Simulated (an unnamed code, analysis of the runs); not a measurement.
# Scatterers in a Ir chain started as a strip of triangles, part 4 of 5

Aim: how strongly do single defects scatter electrons in this chain?

unnamed code; DFT PBE, plane waves, PAW; relaxation of a chain's period (the session's first sound run).

So far, conductance of the junction (G₀): step 5 (transmission between the leads, 18 atoms, defect one Ir …) 1.98.

**7. Transmission between the leads, 20 atoms, defect abrupt collinear domain wall**

This step: DFT PBE, plane waves, PAW; transmission of a junction in a chain (unnamed code).

System of this step: Ir chain started as a strip of triangles, abrupt collinear domain wall. The cell holds 20 atoms: 20 Ir. Its edges and angles: a = 9.000 Å, b = 7.500 Å, c = 24.377 Å, α = 90.0°, β = 90.0°, γ = 90.0°. Vacuum lies along a and b. The structure's axis is c.

The transmission is computed for this geometry in the same way.

input.yaml

```yaml
crystal:
  lattice:
    - [9.0, 0.0, 0.0]
    - [0.0, 7.5, 0.0]
    - [0.0, 0.0, 24.377243418]
  atoms:
    - { symbol: Ir, position: [0.375548242, 0.5, 0.0], spin: 0.5 }
    - { symbol: Ir, position: [0.624451758, 0.5, 0.05], spin: 0.5 }
    - { symbol: Ir, position: [0.375548242, 0.5, 0.1], spin: 0.5 }
    - { symbol: Ir, position: [0.624451758, 0.5, 0.15], spin: 0.5 }
    - { symbol: Ir, position: [0.375548242, 0.5, 0.2], spin: 0.5 }
    - { symbol: Ir, position: [0.624451758, 0.5, 0.25], spin: 0.5 }
    - { symbol: Ir, position: [0.375548242, 0.5, 0.3], spin: 0.5 }
    - { symbol: Ir, position: [0.624451758, 0.5, 0.35], spin: 0.5 }
    - { symbol: Ir, position: [0.375548242, 0.5, 0.4], spin: 0.5 }
    - { symbol: Ir, position: [0.624451758, 0.5, 0.45], spin: 0.5 }
    - { symbol: Ir, position: [0.375548242, 0.5, 0.5], spin: -0.5 }
    - { symbol: Ir, position: [0.624451758, 0.5, 0.55], spin: -0.5 }
    - { symbol: Ir, position: [0.375548242, 0.5, 0.6], spin: -0.5 }
    - { symbol: Ir, position: [0.624451758, 0.5, 0.65], spin: -0.5 }
    - { symbol: Ir, position: [0.375548242, 0.5, 0.7], spin: -0.5 }
    - { symbol: Ir, position: [0.624451758, 0.5, 0.75], spin: -0.5 }
    - { symbol: Ir, position: [0.375548242, 0.5, 0.8], spin: -0.5 }
    - { symbol: Ir, position: [0.624451758, 0.5, 0.85], spin: -0.5 }
    - { symbol: Ir, position: [0.375548242, 0.5, 0.9], spin: -0.5 }
    - { symbol: Ir, position: [0.624451758, 0.5, 0.95], spin: -0.5 }
magnetization:
  spin_polarized: true
kpoints:
  mp_grid: { grid: [1, 1, 5] }
scf:
  occupations: { method: fermi_dirac, width: 0.05 }
hamiltonian:
  xc: pbe
output:
  transmission:
    e_range: [-2, 2]
    de: 0.035
    kmesh: [1, 1]
    reduced_basis: true
    leads: [[2, 4], [12, 14]]
  write_potential: true
  write_density: true
  volumetric_format: npy
```

Launch:

```
> dft run input.yaml --threads 4 --pin off --max-ram 8192MiB --backend cpu --events-out ev --progress --plain --runs-dir out
```

Numbers of over 12 decimals in the logs are rounded to 6 here.

Log:

```text
[...]
Crystal: 20 atoms, lattice volume = 1645.464 Å³
Basis set: ecut = 420 eV, 32199 PW (Γ)
Bands: 210, of which v1, the nominal top of the filled ones, is band 170 counted from 1 (169 counted from 0)
Symmetry: 4 space group operations
[...]
k-points: 3 of 5
[...]
Starting moments: Σ|m| = 10 μB on 20 of 20 sites
Starting magnetic order: antiferromagnet; a translation exchanges its spin sublattices: spin-degenerate at every k-point
[...]
SCF iter   1: F=—  HF=-238642.381618 eV  |F-HF|=—  |Δ(HF+E_count)|=         —  Δρ=1.30e-2 (↑1.30e-2 ↓1.30e-2)  dr2=1.72e1  dr2_m=2.70e-1  M=0.000 μB ∫|m|=6.844 μB  β_m=0.30  ethr=3.10e-3  ⟨swp⟩=6.3  Hψ=2257  notcnv=0  defer=12
[...]
SCF iter  25: F=-238647.031600 eV  HF=-238647.031600 eV  |F-HF|=1.22e-9  |Δ(HF+E_count)|=   7.44e-8  Δρ=3.99e-7 (↑3.99e-7 ↓3.99e-7)  dr2=3.23e-9  dr2_m=1.49e-9  M=0.000 μB ∫|m|=12.212 μB  ethr=1.51e-11  ⟨swp⟩=36.3  Hψ=2370  notcnv=0
SCF 1 converged in 25 iterations: F = -238647.031600 eV  dr2 = 3.23e-9
[...]
transmission: 36 of 216 steps passed
transmission: 54 of 216 steps passed
[...]
transmission: 216 of 216 steps passed
[...]
the translation (0, 0, 0.5) carries every atom to within crystal.symmetry.tolerance of an atom of its element with the starting moment reversed, but both spin channels are solved: the run starts from a saved state that isn't shown to keep it, or this solve from the single point that its walk made first
[...]
SCF iter   4: F=—  HF=-238647.033652 eV  |F-HF|=—  |Δ(HF+E_count)|=   1.57e-2  Δρ=3.11e-4 (↑2.93e-4 ↓3.11e-4)  dr2=1.50e-2  dr2_m=2.71e-4  M=4.595 μB ∫|m|=11.772 μB  ethr=2.94e-7  ⟨swp⟩=1.0  Hψ=3646  notcnv=0
this SCF's setup event announced max_iter 4: a cap that the engine derives, which gives way to 175 iterations because this look along open shells stands lower than the state that it set out from. From here on the SCF can send more iterations than it announced.
SCF iter   5: F=—  HF=-238647.035500 eV  |F-HF|=—  |Δ(HF+E_count)|=   1.85e-3  Δρ=3.70e-4 (↑3.70e-4 ↓3.33e-4)  dr2=7.62e-2  dr2_m=3.49e-4  M=5.338 μB ∫|m|=11.907 μB  ethr=2.94e-7  ⟨swp⟩=1.0  Hψ=3581  notcnv=0
[...]
SCF iter  15: F=-238647.041748 eV  HF=-238647.041748 eV  |F-HF|=2.76e-9  |Δ(HF+E_count)|=  5.82e-11  Δρ=7.04e-7 (↑7.04e-7 ↓6.09e-7)  dr2=6.95e-9  dr2_m=5.99e-9  M=7.969 μB ∫|m|=12.102 μB  ethr=2.05e-12  ⟨swp⟩=1.0  Hψ=4177  notcnv=0
SCF 2 converged in 15 iterations: F = -238647.041748 eV  dr2 = 6.95e-9
[...]
the search or the solves at the SCF's close seem to have found levels that the self-consistency loop had missed (the run counts 2). By its estimate they hold under 1e-12 electrons; where the run keeps them, the occupations were computed again with them
[...]
SCF converged after 25 iterations
Magnetization: 0.0000 μB (170.0000 up, 170.0000 down)
Absolute magnetization: 12.2119 μB (∫|ρ↑−ρ↓|, with the PAW one-centre terms)
[...]
Per-site moments (μB) at R_I (Å): [(0.208867, 1.005561), (0.454130, 1.005561), (0.547057, 1.005561), (0.559432, 1.005561), (0.534240, 1.005561), (0.534240, 1.005561), (0.559432, 1.005561), (0.547057, 1.005561), (0.454130, 1.005561), (0.208867, 1.005561), (-0.208867, 1.005561), (-0.454130, 1.005561), (-0.547057, 1.005561), (-0.559432, 1.005561), (-0.534240, 1.005561), (-0.534240, 1.005561), (-0.559432, 1.005561), (-0.547057, 1.005561), (-0.454130, 1.005561), (-0.208867, 1.005561)]
Free energy (F): -238647.031600 eV
[...]
Internal energy: -238646.563873 eV  (E = F + TS)
E sigma→0 (E₀):  -238646.797737 eV
Entropy (-TS):   -0.467727 eV (-23.386 meV/atom)
Fermi energy:    -0.190198 eV
[...]
--- Band table (eV; the first three rows and the last of 6) ---
  k-point 0 ↑: bands = [... 166 lower, -0.3663, -0.2660, -0.2659, -0.1839, -0.1832, -0.1202, -0.1183, -0.1043, ... 36 higher]
  k-point 1 ↑: bands = [... 166 lower, -0.3602, -0.3440, -0.2424, -0.1767, -0.1712, -0.1605, -0.1376, -0.0654, ... 36 higher]
  k-point 2 ↑: bands = [... 166 lower, -0.2943, -0.2340, -0.2216, -0.1986, -0.1688, -0.1665, -0.1172, -0.0173, ... 36 higher]
  k-point 2 ↓: bands = [... 166 lower, -0.2943, -0.2340, -0.2216, -0.1986, -0.1688, -0.1665, -0.1172, -0.0173, ... 36 higher]
--- Transmission ---
  basis      : 595 plane waves across, 18 finite elements along
  points     : 1, standing for a mesh of 1 x 1
[...]
filled         : 0.9 meV under the level at which it is neutral
    channels       : 7.000000e0 up, 8.000000e0 down
[...]
filled         : 0.9 meV under the level at which it is neutral
    channels       : 8.000000e0 up, 7.000000e0 down
[...]
junction   : crystal 0 to crystal 1, 5.48 to 15.24 Å
    transmission   : 6.696757e0 up, 6.700524e0 down
[...]
conductance    : 7.6181e14 S/m² at 300 K (7.6752e14 on every other energy)
[...]
resistance     : 1.9219e-4 Ω µm² beyond half of each lead's own
```

The job ended after 17 min (4 threads of Intel Xeon 6975P-C (Granite Rapids), shared host; peak memory 7 GiB).

This step gave:

```yaml
energy_at_zero_smearing: -238646.7977 eV
absolute_moment: 12.21 μB
transmission_at_the_energy_nearest_the_fermi_level_spin_up: 6.697
transmission_at_the_energy_nearest_the_fermi_level_spin_down: 6.701
channels_at_the_energy_nearest_the_fermi_level_spin_down: 8
step_of_the_lead_s_hamiltonian: 50.5 meV
conductance_of_the_junction: 6.637 G₀
```

Transmission against energy, zero at the Fermi level:

```csv
energy (eV),spin up,spin down
-2.000,4.00,4.00
-1.895,4.93,4.93
-1.790,4.98,4.98
-1.685,4.99,4.99
-1.615,4.99,4.99
-1.510,4.99,4.99
-1.405,4.99,4.99
-1.300,4.99,4.99
-1.195,4.99,4.99
-1.090,6.47,6.48
-0.985,6.77,6.76
-0.915,5.85,5.85
-0.810,4.85,4.85
-0.775,6.11,6.09
-0.705,5.90,5.90
-0.600,5.91,5.90
-0.495,5.74,5.73
-0.390,4.60,4.58
-0.285,5.65,5.66
-0.215,5.83,5.83
-0.110,5.88,5.88
-0.005,6.70,6.70
0.030,6.72,6.72
0.100,6.70,6.69
0.205,6.17,6.15
0.310,4.92,4.92
0.415,4.97,4.96
0.485,4.97,4.96
0.590,4.94,4.93
0.695,4.77,4.76
0.800,3.97,3.96
0.905,3.95,3.95
1.010,3.93,3.93
1.115,3.85,3.85
1.185,3.60,3.60
1.290,2.99,2.99
1.395,2.99,2.99
1.500,2.98,2.98
1.605,2.98,2.97
1.710,2.95,2.95
1.815,2.88,2.87
1.885,2.34,2.34
```

Open channels of the lead against energy, zero at the Fermi level:

```csv
energy (eV),spin up,spin down
-2.000,5,4
-1.895,5,5
-1.790,5,5
-1.685,5,5
-1.615,7,5
-1.510,7,5
-1.405,7,5
-1.300,7,5
-1.195,8,5
-1.090,8,7
-0.985,8,7
-0.915,7,7
-0.810,6,7
-0.705,8,8
-0.600,8,8
-0.495,8,8
-0.390,9,7
-0.285,7,9
-0.215,7,8
-0.110,7,8
-0.005,7,8
0.100,7,9
0.205,7,7
0.310,5,7
0.415,5,7
0.485,5,7
0.590,5,7
0.695,5,5
0.800,4,5
0.905,4,5
1.010,4,5
1.115,4,5
1.185,4,4
1.290,3,4
1.395,3,4
1.500,3,4
1.605,3,3
1.710,3,3
1.815,3,3
1.885,3,3
```

Site moment by atom:

```csv
atom,site moment (μB)
Ir1,0.209
Ir2,0.454
Ir3,0.547
Ir4,0.559
Ir5,0.534
Ir6,0.534
Ir7,0.559
Ir8,0.547
Ir9,0.454
Ir10,0.209
Ir11,-0.209
Ir12,-0.454
Ir13,-0.547
Ir14,-0.559
Ir15,-0.534
Ir16,-0.534
Ir17,-0.559
Ir18,-0.547
Ir19,-0.454
Ir20,-0.209
```

The conductance is 6.64 G₀, with 7 spin-up and 8 spin-down channels open in the lead. The lead's Hamiltonian steps by 50.5 meV, which the program calls too much for a lead.

**8. Landauer integrals, 20 atoms**

This step: Landauer integrals over the computed T(E), interpolated linearly between its energies (analysis of the runs above).

Numbers from this step:

```
conductance at 300 K, interpolated from T(E) : 6.634 G₀
thermopower at 300 K                         : -2.699 μV/K
Lorenz number over L0                        : 0.9702
spin polarisation of the transmission        : -0.02407 %
```

T(E) held rigid; rough near sharp steps of T(E). Conductance at 300 K against shift of the leads' level:

```csv
shift of the leads' level (eV),conductance at 300 K (G₀)
-1.65,4.99
-1.55,4.99
-1.45,4.99
-1.40,4.99
-1.30,4.98
-1.20,5.09
-1.10,6.15
-1.05,6.54
-0.95,6.42
-0.85,5.63
-0.75,5.80
-0.65,5.90
-0.60,5.89
-0.50,5.75
-0.40,5.02
-0.30,5.35
-0.20,5.82
-0.15,5.91
-0.05,6.43
0.05,6.68
0.15,6.40
0.20,5.91
0.30,4.99
0.40,4.95
0.50,4.95
0.60,4.91
0.65,4.82
0.75,4.24
0.85,3.97
0.95,3.94
1.05,3.90
1.10,3.83
1.20,3.36
1.30,3.01
1.40,2.99
1.45,2.99
1.55,2.98
1.65,2.97
```

T(E) held rigid; rough near sharp steps of T(E). The thermopower at 300 K by shift of the leads' level:

```csv
shift of the leads' level (eV),thermopower at 300 K (μV/K)
-1.65,-0.0814
-1.55,-0.00929
-1.40,0.0400
-1.30,0.0384
-1.20,-7.01
-1.10,-12.4
-0.95,7.84
-0.85,5.89
-0.75,-3.66
-0.65,-0.102
-0.50,4.09
-0.40,10.7
-0.30,-11.4
-0.15,-3.33
-0.05,-6.15
0.05,0.125
0.15,7.91
0.30,4.31
0.40,0.00677
0.50,0.0872
0.65,4.71
0.75,9.93
0.85,1.33
0.95,0.559
1.10,4.13
1.20,13.5
1.30,2.22
1.40,0.161
1.55,0.218
1.65,0.585
```

The two levels move by half the bias each and T(E) is held rigid. Table of current from the zero-bias T(E) by bias:

```csv
bias (V),current from the zero-bias T(E) (μA)
0.000,0
0.100,51.2
0.200,101
0.300,150
0.400,196
0.500,240
0.600,282
0.700,321
0.800,359
0.900,398
1.000,439
1.100,481
1.200,523
1.300,564
1.400,606
1.500,645
1.600,683
1.700,720
1.800,758
1.900,797
2.000,838
```

The thermopower is -2.70 μV/K. The Lorenz ratio is 0.97, where the Wiedemann-Franz law gives 1. Moving the level by up to 0.1 eV either way gives -6.3 to 3.1 μV/K.

(Part 4 of 5 ends here.)

[Logs are printed without paths, hosts, clocks, repeated set-up lines and the standing remarks that a program may print on its own settings, such as how far it seeks lower states.]

[Hosts, paths, dates, database ids (printed as entryN), source tags and the programs' standing remarks are cut or masked in the printed files.]
